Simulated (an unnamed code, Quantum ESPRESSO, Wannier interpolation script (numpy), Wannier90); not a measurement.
# free-standing square Co monolayer, spacing 2.65 A: anomalous Hall and Nernst conductivities from Wannier functions, part 3 of 3

Aim: the intrinsic anomalous Hall and Nernst conductivities of free-standing square Co monolayer, spacing 2.65 A, and how far they are converged.

Quantum ESPRESSO and Wannier90; PBE, plane waves, spinors with spin–orbit coupling; Wannier interpolation.

So far. Step 2 (The state with spin–orbit coupling): The run ends ferromagnetic, in the typed pattern. Step 6 (A changed input): The number of functions must equal the number of projections that were written, unless a subset of them is selected.

**9. Hall conductivity by postw90 (continued)**

Level of this step: PBE plane-wave DFT on spinors with spin-orbit coupling, PseudoDojo norm-conserving fully relativistic potentials; Wannier interpolation, rigid bands, intrinsic parts; majority spin along the axis (Wannier90).

T = 0 K, mesh [60, 60, 1]. Table of anomalous Hall conductivity, xy by shift of the Fermi energy, zero at the Fermi energy typed for the model:

```
shift of the Fermi energy (eV)  anomalous Hall conductivity, xy (e²/h)
                        -1.000                                  -0.322
                        -0.900                                  -0.351
                        -0.800                                  -0.619
                        -0.700                                   -1.31
                        -0.600                                   -2.63
                        -0.500                                  -0.933
                        -0.400                                   -0.33
                        -0.300                                   0.022
                        -0.200                                    0.03
                        -0.100                                   0.081
                         0.000                                   0.189
                         0.100                                    0.34
                         0.200                                   0.575
                         0.300                                  -0.544
                         0.400                                   0.402
                         0.500                                    1.74
                         0.600                                    0.45
                         0.700                                   0.313
                         0.800                                   0.186
                         0.900                                   0.148
                         1.000                                   0.129
```

The scan is centred on the Fermi energy typed for the model. At zero temperature and on this coarse mesh it is a rough check.

**10. Interpolation on dense meshes**

Now the model is summed over the zone. Several meshes show the convergence; the finer ones use the symmetry of the state to skip equivalent points.

A script takes Wannier90's subspace and gauge as they are, with no iterations of its own, and reads the exact spin matrices. Pairs of states closer than 0.02 eV are damped in the spin and orbital sums (the key broadening serves the optics alone). Meshes are rounded to multiples of the Wannier mesh, and the results are averaged over the point group, which imposes its zeros and equalities. The cell holds 14.0 Å along the normal, vacuum included. Logs give S/cm of that cell; tables and results give the sheet's conductance, and components with a current or field along the normal have no meaning. The axis is that of the majority spin, which the programs print as a positive magnetization.

The input, berry.in:

```
seed = w
model = wannier90
reduce_mesh = true
fermi_energy = -1.79713
temperature = 300
threads = 2
electrons = 9
moments = 0.000 0.000 2.190
meshes = 60 60 1  130 130 1  200 200 1
outer_window = -6.66 25.93
frozen_window = -6.66 1.2
broadening = 0.2
plane = -0.5 -0.5 -0.0  1 0 0  0 1 0
plane_points = 61
node_window = 0.2
node_mesh = 14
```

Run with:

```
python berry.py berry.in
```

Log:

```text
Wannier interpolation of Berry-phase quantities

 bands 81, functions 18, k-points 25 (5 5 1), neighbours 6
 states in the outer window: 62 to 78; frozen: 10 to 14
 subspace: Omega_I = 14.4593 A^2 [...]; least singular value of the projections 3.07e-01; [...]; share on the trial orbitals 0.9640
 total spread 23.4417 A^2
   n      centre (A)                     spread (A^2)
   1    0.0000    0.0000    7.0000     1.8867
   2    0.0000    0.0000    7.0000     1.9311
   3    0.0000    0.0000    7.0000     2.6655
   4    0.0000    0.0000    7.0000     2.7788
   5    0.0000    0.0000    7.0000     2.1783
   6    0.0000    0.0000    7.0000     2.2348
[...]
sums are averaged over 16 operations of the point group (8 with time reversal)
 Fermi level of the model for 9 electrons at 300 K: -1.7530 eV (+44 meV from the typed one)
 model ready after 1 s

 anomalous Hall conductivity at the Fermi level (S/cm)
   mesh            T = 0: yz          zx          xy    |  T: yz          zx          xy       seconds   points summed
   60   60    1          0.0         0.0        71.3  |         0.0         0.0        77.1       0.9      3600
  130  130    1          0.0         0.0        69.7  |         0.0         0.0        78.8       0.7      2625
  200  200    1          0.0         0.0        74.1  |         0.0         0.0        76.9       1.4      5775
 mesh 60 60 1: spin Hall z:xy x:yz y:zx      34.2      -0.2       1.8; orbital     495.8     -66.0      51.6; Nernst   0.000   0.000  -0.307
 mesh 130 130 1: spin Hall z:xy x:yz y:zx      33.1      -0.2       2.2; orbital     497.0     -66.0      50.8; Nernst   0.000   0.000  -0.305
 mesh 200 200 1: spin Hall z:xy x:yz y:zx      34.2      -0.2       1.8; orbital     495.9     -66.0      51.9; Nernst   0.000   0.000  -0.308
 largest part removed by the averaging on the shifted mesh 60 60 1 (noise of model and mesh): ahc 0, shc 1, ohc 2

 at the Fermi level, T = 300 K: states below 9.000, density of states 2.435 /eV a cell
 anomalous Nernst conductivity yz zx xy (A/(m K)):     0.000     0.000    -0.308
 plasma energies xx yy zz (eV):    3.854    3.854    0.000
 spin moment of the model (muB):    0.000    0.000    2.105
 orbital moment about the atoms (muB):   0.0000   0.0000   0.1665
 spin Hall conductivity ((hbar/e) S/cm); rows current, columns field
   x         0.0        0.0        0.0
             0.0        0.0       -0.2
             0.0       -1.8        0.0
   y         0.0        0.0        0.2
             0.0        0.0        0.0
             1.8        0.0        0.0
   z         0.0       34.2        0.0
           -34.2        0.0        0.0
             0.0        0.0        0.0
 orbital (atom-centred) Hall conductivity ((hbar/e) S/cm); rows current, columns field
   x         0.0        0.0        0.0
             0.0        0.0      -66.0
             0.0      -51.9        0.0
   y         0.0        0.0       66.0
             0.0        0.0        0.0
            51.9        0.0        0.0
   z         0.0      495.9        0.0
          -495.9        0.0        0.0
             0.0        0.0        0.0
[...]
curvature map on 61 x 61 points: largest |Omega| x y z (A^2)        0.0        0.0       92.0

 touching points of neighbouring bands within 0.2 eV: 8 found (0 s; the search isn't exhaustive)
    k (fractional)              lower band  E-EF (eV)  Chern number
  -0.1376  -0.2678   0.0000       10       0.049 line or unresolved
  -0.2678  -0.1376   0.0000       10       0.049 line or unresolved
   0.1462   0.2463   0.0000       10       0.017 line or unresolved
   0.2463   0.1461   0.0000       10       0.017 line or unresolved
   0.3037  -0.1231   0.0000       10       0.106 line or unresolved
  -0.1231   0.3037   0.0000       10       0.106 line or unresolved
  -0.2049   0.1652   0.0000       10      -0.031 line or unresolved
   0.1652  -0.2049   0.0000       10      -0.031 line or unresolved

 done after 4 s
```

It took 4.7 s on 2 threads of Arm Neoverse V2, shared host; peak memory 0.13 GiB.

The model misses the run's bands near the Fermi energy by more than 50 meV r.m.s. or 400 meV, so its sums are not taken as properties.

This step gave:

* least singular value of the projections: 0.3074
* miss along the path near the Fermi energy, r.m.s.: 0.07 eV
* miss along the path near the Fermi energy, largest: 0.6075 eV

**11. Outcome**

| Quantity | Value |
| --- | --- |
| Hall conductivities | none obtained |

**Reading.** No Hall value is taken from this chain: the model missed its limits, as told above.

[Logs and program files are shortened in this print: banners, set-up blocks, solver, clock and traceback lines can be left out without a mark of their own.]

[Logs are printed without paths, hosts, clocks, repeated set-up lines and the standing remarks that a program may print on its own settings, such as how far it seeks lower states.]

[Hosts, paths, dates, database ids (printed as entryN), source tags and the programs' standing remarks are cut or masked in the printed files.]

[Where a cell is said to come from a database of computed structures, the database is the Materials Project.]

[Lattice constants of own cells that a recipe calls measured were typed without a cited source.]

[This study's Quantum ESPRESSO runs used version 7.5.]
